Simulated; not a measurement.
BP (honeycomb multilayer), computed twice by G0W0.

The cell holds 6 atoms: 3 B and 3 P. Cell: a = 3.202 Å, b = 3.202 Å, c = 38.700 Å, α = 90.0°, β = 90.0°, γ = 120.0°. Regions: layer 1 (BP-hc), 2 atoms (1 B and 1 P); layer 2 (BP-hc), 2 atoms (1 B and 1 P); layer 3 (BP-hc), 2 atoms (1 B and 1 P). Vacuum lies along c.

```xyz
6
Lattice="3.2018 0.0000 0.0000 -1.6009 2.7729 0.0000 0.0000 0.0000 38.7000" Properties=species:S:1:pos:R:3
B     0.0000    1.8486   15.4781
P     1.6009    0.9243   15.4785
B     1.6009    0.9243   19.3500
P     0.0000    1.8486   19.3500
B     0.0000    1.8486   23.2219
P     1.6009    0.9243   23.2215
```

The structure was relaxed with PBE-D3(BJ). The runs that relaxed it are not among those shown.

The first (start PBE, 6×6×1 mesh, 408 empty bands, screening to 65 eV, PAW set soft_1 files; 8 threads of Arm Neoverse V1, shared host) gave, on its mesh: starting gap 0.85 eV, G0W0 gap 1.24 eV, mean of 1 + 4πα/V (set by the cell height) 5.31, 1.7 min.

**Question.** The second changes empty bands from 408 to 168 and screening cutoff (eV) from 65.0 to 36. What does it give?

It gave: starting gap 0.85 eV, G0W0 gap 1.21 eV, mean of 1 + 4πα/V (set by the cell height) 5.32, 22 s. The G0W0 gap moves by −0.03 eV, +0.00 eV from the start and −0.03 eV from the correction.

Limits: not at the basis limit; coarse mesh for a sheet.

[Paths, hosts, dates, memory and timing lines, banners, echoed tables and standing remarks are left out of the program output.]

[Logs are printed without paths, hosts, clocks, repeated set-up lines and the standing remarks that a program may print on its own settings, such as how far it seeks lower states.]

[Runs of the session that timed out or met a known fault of the program may be left out.]

[Cells called generated may have been cut or substituted from an entry of the Crystallography Open Database or the Materials Project.]

[Hosts, paths, dates, database ids (printed as entryN), source tags and the programs' standing remarks are cut or masked in the printed files.]
